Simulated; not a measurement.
# Li chain started as a zigzag under tension and compression, part 3 of 4

Wanted: energy, moment and open channels of the Li chain started as a zigzag from 12 % compression to 30 % stretch.

DFT PBE, plane waves, PAW; relaxation of a chain's period (the session's first sound run).

So far, conductance of the lead as this run defines it (G₀): 1.50 in steps 4, 6 and 8.

### Step 9. At a strained period, period over the relaxed period 1, k-mesh 1×1×25

This step: DFT PBE, plane waves, PAW; relaxation at a fixed period.

The period is set to 1.0 times the relaxed one and the atoms relax within it, as the point of reference.

Contents of input.yaml:

```yaml
crystal:
  lattice:
    - [9.0, 0.0, 0.0]
    - [0.0, 7.5, 0.0]
    - [0.0, 0.0, 3.2367875191]
  atoms:
    - { symbol: Li, position: [0.365582281, 0.5, 0.0], spin: 0.5 }
    - { symbol: Li, position: [0.634417719, 0.5, 0.5], spin: 0.5 }
magnetization:
  spin_polarized: true
kpoints:
  mp_grid: { grid: [1, 1, 25] }
scf:
  occupations: { method: fermi_dirac, width: 0.05 }
hamiltonian:
  xc: pbe
relax:
  max_steps: 40
```

On the command line:

```console
> dft run input.yaml --threads 4 --pin off --max-ram 8192MiB --backend cpu --events-out ev --progress --plain --runs-dir out
```

Numbers of over 12 decimals in the logs are rounded to 6 here.

The log of the run:

```text
[...]
Crystal: 2 atoms, lattice volume = 218.483 Å³
Basis set: ecut = 420 eV, 4305 PW (Γ), exchange–correlation on 128×108×48 points (8 copies of the dense FFT grid, shifted against one another)
Bands: 8, of which v1, the nominal top of the filled ones, is band 3 counted from 1 (2 counted from 0)
Symmetry: 8 space group operations
[...]
k-points: 13 of 25
[...]
--- Forces (eV/Å), atoms counted from 1 ---
  atom   1  Li    -0.00985443    -0.00000000    -0.00000000
  atom   2  Li     0.00985443     0.00000000     0.00000000
  max |Σ_I F_I| component: 1.73e-18 eV/Å
--- Relaxed structure (2 steps of the walk, 2 accepted, 0 SCFs on fresh bases) ---
  F+E_penalty+E_count = -407.88529657 eV   max|allowed force component| = 9.854e-3 eV/Å
  atoms:
    - { symbol: Li, position: [0.365582281, 0.500000, 0.0] }
    - { symbol: Li, position: [0.634417719, 0.500000, 0.500000] }
[key lines of the parts left out:]
SCF converged after 2 iterations
Magnetization: 0.3175 μB (3.1588 up, 2.8412 down)
Free energy (F): -407.885297 eV
Fermi energy:    -1.766399 eV
```

Wall time 2.8 s (4 threads of Arm Neoverse N1, shared host); peak memory 0.39 GiB; 10 s of CPU time.

Hardly anything moved in the relaxation; the energy changed by under 0.2 meV an atom.

### Step 10. At a set period, period over the relaxed period 1, k-mesh 1×1×25

This step: DFT PBE, plane waves, PAW; channels and complex bands of a perfect chain.

The period is set to 1.0 times the relaxed one, as the point of reference.

Edit input.yaml of step 9 so:

```diff
@@ -16,3 +16,9 @@
   xc: pbe
-relax:
-  max_steps: 40
+output:
+  transmission:
+    e_range: [-2, 2]
+    de: 0.035
+    kmesh: [1, 1]
+    reduced_basis: true
+    leads: [[0, 0]]
+  stress: true
```

The log of the run:

```text
[...]
Crystal: 2 atoms, lattice volume = 218.483 Å³
Basis set: ecut = 420 eV, 4305 PW (Γ)
Bands: 8, of which v1, the nominal top of the filled ones, is band 3 counted from 1 (2 counted from 0)
Symmetry: 8 space group operations
[...]
k-points: 13 of 25
[...]
Starting moments: Σ|m| = 1 μB on 2 of 2 sites
[...]
--- Transmission ---
  basis      : 595 plane waves across, 4 finite elements along
  points     : 1, standing for a mesh of 1 x 1
[...]
crystal 0  : Li2, at the sites [0, 0], period 3.2368 Å: whole cells are its period
[...]
filled         : 7.1 meV over the level at which it is neutral
    channels       : 2.000000e0 up, 1.000000e0 down
[...]
[key lines of the parts left out:]
SCF converged after 14 iterations
Magnetization: 0.3175 μB (3.1588 up, 2.8412 down)
Free energy (F): -407.885288 eV
Fermi energy:    -1.766399 eV
P = ⅓ Tr σ = -0.0829 GPa (-0.829 kbar)
```

The job ended after 41 s (4 threads; peak memory 0.51 GiB).

At the computed energy nearest the Fermi level there are 2 spin-up and 1 spin-down channels, and the thermal average gives 1.50 G₀.

### Step 11. Strain along the wire, period over the relaxed period 1.04, k-mesh 1×1×24

This step: DFT PBE, plane waves, PAW; relaxation at a fixed period.

The period is set to 1.04 times the relaxed one and the atoms relax within it: the two rows can move towards or away from each other, so bond angles take up part of the strain.

The cell differs from the one that the last finished run ended in (c 3.237 → 3.366 Å).

input.yaml, the sections that differ from step 10:

```yaml
crystal:
  lattice:
    - [9.0, 0.0, 0.0]
    - [0.0, 7.5, 0.0]
    - [0.0, 0.0, 3.3662590198]
  atoms:
    - { symbol: Li, position: [0.365582281, 0.5, 0.0], spin: 0.5 }
    - { symbol: Li, position: [0.634417719, 0.5, 0.5], spin: 0.5 }
kpoints:
  mp_grid: { grid: [1, 1, 24] }
relax:
  max_steps: 40
# magnetization, scf, hamiltonian: as in step 10
# output: removed
```

The log of the run:

```text
[...]
Crystal: 2 atoms, lattice volume = 227.222 Å³
Basis set: ecut = 420 eV, 4445 PW (Γ), exchange–correlation on 128×108×48 points (8 copies of the dense FFT grid, shifted against one another)
Bands: 8, of which v1, the nominal top of the filled ones, is band 3 counted from 1 (2 counted from 0)
Symmetry: 8 space group operations
[...]
k-points: 13 of 24
[...]
--- Forces (eV/Å), atoms counted from 1 ---
  atom   1  Li     0.00791947     0.00000000     0.00000000
  atom   2  Li    -0.00791947     0.00000000     0.00000000
  max |Σ_I F_I| component: 1.73e-18 eV/Å
--- Relaxed structure (2 steps of the walk, 2 accepted, 0 SCFs on fresh bases) ---
  F+E_penalty+E_count = -407.88102666 eV   max|allowed force component| = 7.919e-3 eV/Å
  atoms:
    - { symbol: Li, position: [0.367004, 0.5, 0.0] }
    - { symbol: Li, position: [0.632996, 0.5, 0.5] }
[key lines of the parts left out:]
SCF converged after 8 iterations
Magnetization: 0.2563 μB (3.1281 up, 2.8719 down)
Free energy (F): -407.881027 eV
Fermi energy:    -1.753282 eV
```

The job ended after 3.9 s (4 threads; peak memory 0.4 GiB; 14 s of CPU time).

The relaxation ends 0.3 meV an atom lower, with a largest force component of 0.0079 eV/Å.

### Step 12. At a set period, period over the relaxed period 1.04, k-mesh 1×1×24

This step: DFT PBE, plane waves, PAW; channels and complex bands of a perfect chain.

The period is set to 1.04 times the relaxed one: the two rows can move towards or away from each other, so bond angles take up part of the strain.

input.yaml, the sections that differ from step 11:

```yaml
crystal:
  lattice:
    - [9.0, 0.0, 0.0]
    - [0.0, 7.5, 0.0]
    - [0.0, 0.0, 3.3662590198]
  atoms:
    - { symbol: Li, position: [0.3670041286, 0.5, 0.0], spin: 0.5 }
    - { symbol: Li, position: [0.6329958714, 0.5, 0.5], spin: 0.5 }
output:
  transmission:
    e_range: [-2, 2]
    de: 0.035
    kmesh: [1, 1]
    reduced_basis: true
    leads: [[0, 0]]
  stress: true
# magnetization, kpoints, scf, hamiltonian: as in step 11
# relax: removed
```

The log of the run:

```text
[...]
Crystal: 2 atoms, lattice volume = 227.222 Å³
Basis set: ecut = 420 eV, 4445 PW (Γ)
Bands: 8, of which v1, the nominal top of the filled ones, is band 3 counted from 1 (2 counted from 0)
Symmetry: 8 space group operations
[...]
k-points: 13 of 24
[...]
Starting moments: Σ|m| = 1 μB on 2 of 2 sites
[...]
--- Transmission ---
  basis      : 595 plane waves across, 5 finite elements along
  points     : 1, standing for a mesh of 1 x 1
[...]
crystal 0  : Li2, at the sites [0, 0], period 3.3663 Å: whole cells are its period
[...]
filled         : 9.2 meV over the level at which it is neutral
    channels       : 2.000000e0 up, 1.000000e0 down
[...]
[key lines of the parts left out:]
SCF converged after 14 iterations
Magnetization: 0.2563 μB (3.1281 up, 2.8719 down)
Free energy (F): -407.881025 eV
Fermi energy:    -1.753291 eV
P = ⅓ Tr σ = -0.1715 GPa (-1.715 kbar)
```

It took 55 s on 4 threads; peak memory 0.52 GiB.

At the computed energy nearest the Fermi level there are 2 spin-up and 1 spin-down channels, and the thermal average gives 1.50 G₀. The change of length costs 0.005 eV a cell and leaves an absolute moment of 0.35 μB a cell.

### Step 13. At a strained period, period over the relaxed period 1.08, k-mesh 1×1×23

This step: DFT PBE, plane waves, PAW; relaxation at a fixed period.

The period is set to 1.08 times the relaxed one and the atoms relax within it: the two rows can move towards or away from each other, so bond angles take up part of the strain.

The cell differs from the one that the last finished run ended in (c 3.366 → 3.496 Å).

input.yaml, the sections that differ from step 12:

```yaml
crystal:
  lattice:
    - [9.0, 0.0, 0.0]
    - [0.0, 7.5, 0.0]
    - [0.0, 0.0, 3.4957305206]
  atoms:
    - { symbol: Li, position: [0.365582281, 0.5, 0.0], spin: 0.5 }
    - { symbol: Li, position: [0.634417719, 0.5, 0.5], spin: 0.5 }
kpoints:
  mp_grid: { grid: [1, 1, 23] }
relax:
  max_steps: 40
# magnetization, scf, hamiltonian: as in step 12
# output: removed
```

The log of the run:

```text
[...]
Crystal: 2 atoms, lattice volume = 235.962 Å³
Basis set: ecut = 420 eV, 4601 PW (Γ), exchange–correlation on 128×108×48 points (8 copies of the dense FFT grid, shifted against one another)
Bands: 8, of which v1, the nominal top of the filled ones, is band 3 counted from 1 (2 counted from 0)
Symmetry: 8 space group operations
[...]
k-points: 12 of 23
[...]
--- Forces (eV/Å), atoms counted from 1 ---
  atom   1  Li    -0.00268394     0.00000000     0.00000000
  atom   2  Li     0.00268394     0.00000000     0.00000000
  max |Σ_I F_I| component: 4.34e-19 eV/Å
--- Relaxed structure (3 steps of the walk, 3 accepted, 0 SCFs on fresh bases) ---
  F+E_penalty+E_count = -407.86995275 eV   max|allowed force component| = 2.684e-3 eV/Å
  atoms:
    - { symbol: Li, position: [0.370791, 0.5, 0.0] }
    - { symbol: Li, position: [0.629209, 0.5, 0.500000] }
[key lines of the parts left out:]
SCF converged after 8 iterations
Magnetization: 0.1855 μB (3.0928 up, 2.9072 down)
Free energy (F): -407.869953 eV
Fermi energy:    -1.711355 eV
```

Elapsed: 5.2 s, on 4 threads; peak memory 0.4 GiB; 19 s of CPU time.

The relaxation ends 1.9 meV an atom lower, with a largest force component of 0.0027 eV/Å.

### Step 14. At a set period, period over the relaxed period 1.08, k-mesh 1×1×23

This step: DFT PBE, plane waves, PAW; channels and complex bands of a perfect chain.

The period is set to 1.08 times the relaxed one: the two rows can move towards or away from each other, so bond angles take up part of the strain.

input.yaml, the sections that differ from step 13:

```yaml
crystal:
  lattice:
    - [9.0, 0.0, 0.0]
    - [0.0, 7.5, 0.0]
    - [0.0, 0.0, 3.4957305206]
  atoms:
    - { symbol: Li, position: [0.3707914072, 0.5, 0.0], spin: 0.5 }
    - { symbol: Li, position: [0.6292085928, 0.5, 0.5], spin: 0.5 }
output:
  transmission:
    e_range: [-2, 2]
    de: 0.035
    kmesh: [1, 1]
    reduced_basis: true
    leads: [[0, 0]]
  stress: true
# magnetization, kpoints, scf, hamiltonian: as in step 13
# relax: removed
```

The log of the run:

```text
[...]
Crystal: 2 atoms, lattice volume = 235.962 Å³
Basis set: ecut = 420 eV, 4601 PW (Γ)
Bands: 8, of which v1, the nominal top of the filled ones, is band 3 counted from 1 (2 counted from 0)
Symmetry: 8 space group operations
[...]
k-points: 12 of 23
[...]
Starting moments: Σ|m| = 1 μB on 2 of 2 sites
[...]
--- Transmission ---
  basis      : 595 plane waves across, 5 finite elements along
  points     : 1, standing for a mesh of 1 x 1
[...]
crystal 0  : Li2, at the sites [0, 0], period 3.4957 Å: whole cells are its period
[...]
filled         : 3.9 meV over the level at which it is neutral
    channels       : 2.000000e0 up, 1.000000e0 down
[...]
[key lines of the parts left out:]
SCF converged after 15 iterations
Magnetization: 0.1855 μB (3.0928 up, 2.9072 down)
Free energy (F): -407.869963 eV
Fermi energy:    -1.711369 eV
P = ⅓ Tr σ = -0.2114 GPa (-2.114 kbar)
```

Run time: 51 s. Hardware: 4 threads; peak memory 0.52 GiB.

At the computed energy nearest the Fermi level there are 2 spin-up and 1 spin-down channels, and the thermal average gives 1.48 G₀. The change of length costs 0.016 eV a cell and leaves an absolute moment of 0.26 μB a cell.

### Step 15. At a strained period, period over the relaxed period 1.13, k-mesh 1×1×22

This step: DFT PBE, plane waves, PAW; relaxation at a fixed period.

The period is set to 1.13 times the relaxed one and the atoms relax within it: the two rows can move towards or away from each other, so bond angles take up part of the strain.

The cell differs from the one that the last finished run ended in (c 3.496 → 3.658 Å).

input.yaml, the sections that differ from step 14:

```yaml
crystal:
  lattice:
    - [9.0, 0.0, 0.0]
    - [0.0, 7.5, 0.0]
    - [0.0, 0.0, 3.6575698966]
  atoms:
    - { symbol: Li, position: [0.365582281, 0.5, 0.0], spin: 0.5 }
    - { symbol: Li, position: [0.634417719, 0.5, 0.5], spin: 0.5 }
kpoints:
  mp_grid: { grid: [1, 1, 22] }
relax:
  max_steps: 40
# magnetization, scf, hamiltonian: as in step 14
# output: removed
```

The log of the run:

```text
[...]
Crystal: 2 atoms, lattice volume = 246.886 Å³
Basis set: ecut = 420 eV, 4827 PW (Γ), exchange–correlation on 128×108×50 points (8 copies of the dense FFT grid, shifted against one another)
Bands: 8, of which v1, the nominal top of the filled ones, is band 3 counted from 1 (2 counted from 0)
Symmetry: 8 space group operations
[...]
k-points: 12 of 22
[...]
--- Forces (eV/Å), atoms counted from 1 ---
  atom   1  Li     0.00071125     0.00000000     0.00000000
  atom   2  Li    -0.00071125     0.00000000     0.00000000
  max |Σ_I F_I| component: 1.08e-19 eV/Å
--- Relaxed structure (4 steps of the walk, 4 accepted, 0 SCFs on fresh bases) ---
  F+E_penalty+E_count = -407.85256642 eV   max|allowed force component| = 7.113e-4 eV/Å
  atoms:
    - { symbol: Li, position: [0.375072, 0.5, 0.0] }
    - { symbol: Li, position: [0.624928, 0.5, 0.5] }
[key lines of the parts left out:]
SCF converged after 8 iterations
Magnetization: 0.0883 μB (3.0441 up, 2.9559 down)
Free energy (F): -407.852566 eV
Fermi energy:    -1.627750 eV
```

Elapsed: 7.2 s, on 4 threads; peak memory 0.41 GiB.

The relaxation ends 6.3 meV an atom lower, with a largest force component of 7.1e-4 eV/Å.

### Step 16. At a set period, period over the relaxed period 1.13, k-mesh 1×1×22

This step: DFT PBE, plane waves, PAW; channels and complex bands of a perfect chain.

The period is set to 1.13 times the relaxed one: the two rows can move towards or away from each other, so bond angles take up part of the strain.

input.yaml, the sections that differ from step 15:

```yaml
crystal:
  lattice:
    - [9.0, 0.0, 0.0]
    - [0.0, 7.5, 0.0]
    - [0.0, 0.0, 3.6575698966]
  atoms:
    - { symbol: Li, position: [0.3750719929, 0.5, 0.0], spin: 0.5 }
    - { symbol: Li, position: [0.6249280071, 0.5, 0.5], spin: 0.5 }
output:
  transmission:
    e_range: [-2, 2]
    de: 0.035
    kmesh: [1, 1]
    reduced_basis: true
    leads: [[0, 0]]
  stress: true
# magnetization, kpoints, scf, hamiltonian: as in step 15
# relax: removed
```

The log of the run:

```text
[...]
Crystal: 2 atoms, lattice volume = 246.886 Å³
Basis set: ecut = 420 eV, 4827 PW (Γ)
Bands: 8, of which v1, the nominal top of the filled ones, is band 3 counted from 1 (2 counted from 0)
Symmetry: 8 space group operations
[...]
k-points: 12 of 22
[...]
Starting moments: Σ|m| = 1 μB on 2 of 2 sites
[...]
--- Transmission ---
  basis      : 595 plane waves across, 5 finite elements along
  points     : 1, standing for a mesh of 1 x 1
[...]
crystal 0  : Li2, at the sites [0, 0], period 3.6576 Å: whole cells are its period
[...]
filled         : 11.7 meV under the level at which it is neutral
    channels       : 1.000000e0 up, 1.000000e0 down
[...]
[key lines of the parts left out:]
SCF converged after 16 iterations
Magnetization: 0.0883 μB (3.0441 up, 2.9559 down)
Free energy (F): -407.852572 eV
Fermi energy:    -1.627752 eV
P = ⅓ Tr σ = -0.2489 GPa (-2.489 kbar)
```

It took 50 s on 4 threads; peak memory 0.52 GiB; 2.8 min of CPU time.

At the computed energy nearest the Fermi level there are 1 spin-up and 1 spin-down channels, and the thermal average gives 1.27 G₀. The change of length costs 0.034 eV a cell and leaves an absolute moment of 0.12 μB a cell.

For the conductance of the lead as this run defines it, step 8 gave 1.50 G₀; this run, with period over the relaxed period 1.13 and k-mesh 1×1×22, gives 1.27 G₀ (-15 %).

### Step 17. At a strained period, period over the relaxed period 1.2, k-mesh 1×1×21

This step: DFT PBE, plane waves, PAW; relaxation at a fixed period.

The period is set to 1.2 times the relaxed one and the atoms relax within it: the two rows can move towards or away from each other, so bond angles take up part of the strain.

The cell differs from the one that the last finished run ended in (c 3.658 → 3.884 Å).

input.yaml, the sections that differ from step 16:

```yaml
crystal:
  lattice:
    - [9.0, 0.0, 0.0]
    - [0.0, 7.5, 0.0]
    - [0.0, 0.0, 3.8841450229]
  atoms:
    - { symbol: Li, position: [0.365582281, 0.5, 0.0], spin: 0.5 }
    - { symbol: Li, position: [0.634417719, 0.5, 0.5], spin: 0.5 }
kpoints:
  mp_grid: { grid: [1, 1, 21] }
relax:
  max_steps: 40
# magnetization, scf, hamiltonian: as in step 16
# output: removed
```

The log of the run:

```text
[...]
Crystal: 2 atoms, lattice volume = 262.180 Å³
Basis set: ecut = 420 eV, 5111 PW (Γ), exchange–correlation on 128×108×54 points (8 copies of the dense FFT grid, shifted against one another)
Bands: 8, of which v1, the nominal top of the filled ones, is band 3 counted from 1 (2 counted from 0)
Symmetry: 8 space group operations
[...]
k-points: 11 of 21
[...]
--- Forces (eV/Å), atoms counted from 1 ---
  atom   1  Li     0.00466887    -0.00000000    -0.00000000
  atom   2  Li    -0.00466887     0.00000000     0.00000000
  max |Σ_I F_I| component: 0.00e0 eV/Å
--- Relaxed structure (5 steps of the walk, 5 accepted, 0 SCFs on fresh bases) ---
  F+E_penalty+E_count = -407.82844884 eV   max|allowed force component| = 4.669e-3 eV/Å
  atoms:
    - { symbol: Li, position: [0.380345, 0.500000, 0] }
    - { symbol: Li, position: [0.619655, 0.500000, 0.5] }
[key lines of the parts left out:]
SCF converged after 2 iterations
Magnetization: 0.0000 μB (3.0000 up, 3.0000 down)
Free energy (F): -407.828449 eV
Fermi energy:    -1.614620 eV
```

It took 7.9 s on 4 threads; peak memory 0.42 GiB.

The relaxation ends 16 meV an atom lower, with a largest force component of 0.0047 eV/Å. No moment survives the cycle: this start ends non-magnetic.

### Step 18. At a set period, period over the relaxed period 1.2, k-mesh 1×1×21

This step: DFT PBE, plane waves, PAW; channels and complex bands of a perfect chain.

The period is set to 1.2 times the relaxed one: the two rows can move towards or away from each other, so bond angles take up part of the strain.

input.yaml, the sections that differ from step 17:

```yaml
crystal:
  lattice:
    - [9.0, 0.0, 0.0]
    - [0.0, 7.5, 0.0]
    - [0.0, 0.0, 3.8841450229]
  atoms:
    - { symbol: Li, position: [0.3803448835, 0.5, 0.0], spin: 0.5 }
    - { symbol: Li, position: [0.6196551165, 0.5, 0.5], spin: 0.5 }
output:
  transmission:
    e_range: [-2, 2]
    de: 0.035
    kmesh: [1, 1]
    reduced_basis: true
    leads: [[0, 0]]
  stress: true
# magnetization, kpoints, scf, hamiltonian: as in step 17
# relax: removed
```

The log of the run:

```text
[...]
Crystal: 2 atoms, lattice volume = 262.180 Å³
Basis set: ecut = 420 eV, 5111 PW (Γ)
Bands: 8, of which v1, the nominal top of the filled ones, is band 3 counted from 1 (2 counted from 0)
Symmetry: 8 space group operations
[...]
k-points: 11 of 21
[...]
Starting moments: Σ|m| = 1 μB on 2 of 2 sites
[...]
--- Transmission ---
  basis      : 595 plane waves across, 5 finite elements along
  points     : 1, standing for a mesh of 1 x 1
[...]
crystal 0  : Li2, at the sites [0, 0], period 3.8841 Å: whole cells are its period
[...]
filled         : 27.1 meV under the level at which it is neutral
    channels       : 1.000000e0 up, 1.000000e0 down
[...]
[key lines of the parts left out:]
SCF converged after 15 iterations
Magnetization: 0.0000 μB (3.0000 up, 3.0000 down)
Free energy (F): -407.828450 eV
Fermi energy:    -1.614616 eV
P = ⅓ Tr σ = -0.2826 GPa (-2.826 kbar)
```

It took 50 s on 4 threads; peak memory 0.5 GiB; 2.8 min of CPU time.

At the computed energy nearest the Fermi level there are 1 spin-up and 1 spin-down channels, and the thermal average gives 1.00 G₀. The change of length costs 0.055 eV a cell and leaves no moment.

For the conductance of the lead as this run defines it, step 8 gave 1.50 G₀; this run, with period over the relaxed period 1.2 and k-mesh 1×1×21, gives 1.00 G₀ (-33 %).

[end of part 3 of 4]

[Logs are printed without paths, hosts, clocks, repeated set-up lines and the standing remarks that a program may print on its own settings, such as how far it seeks lower states.]

[Hosts, paths, dates, database ids (printed as entryN), source tags and the programs' standing remarks are cut or masked in the printed files.]
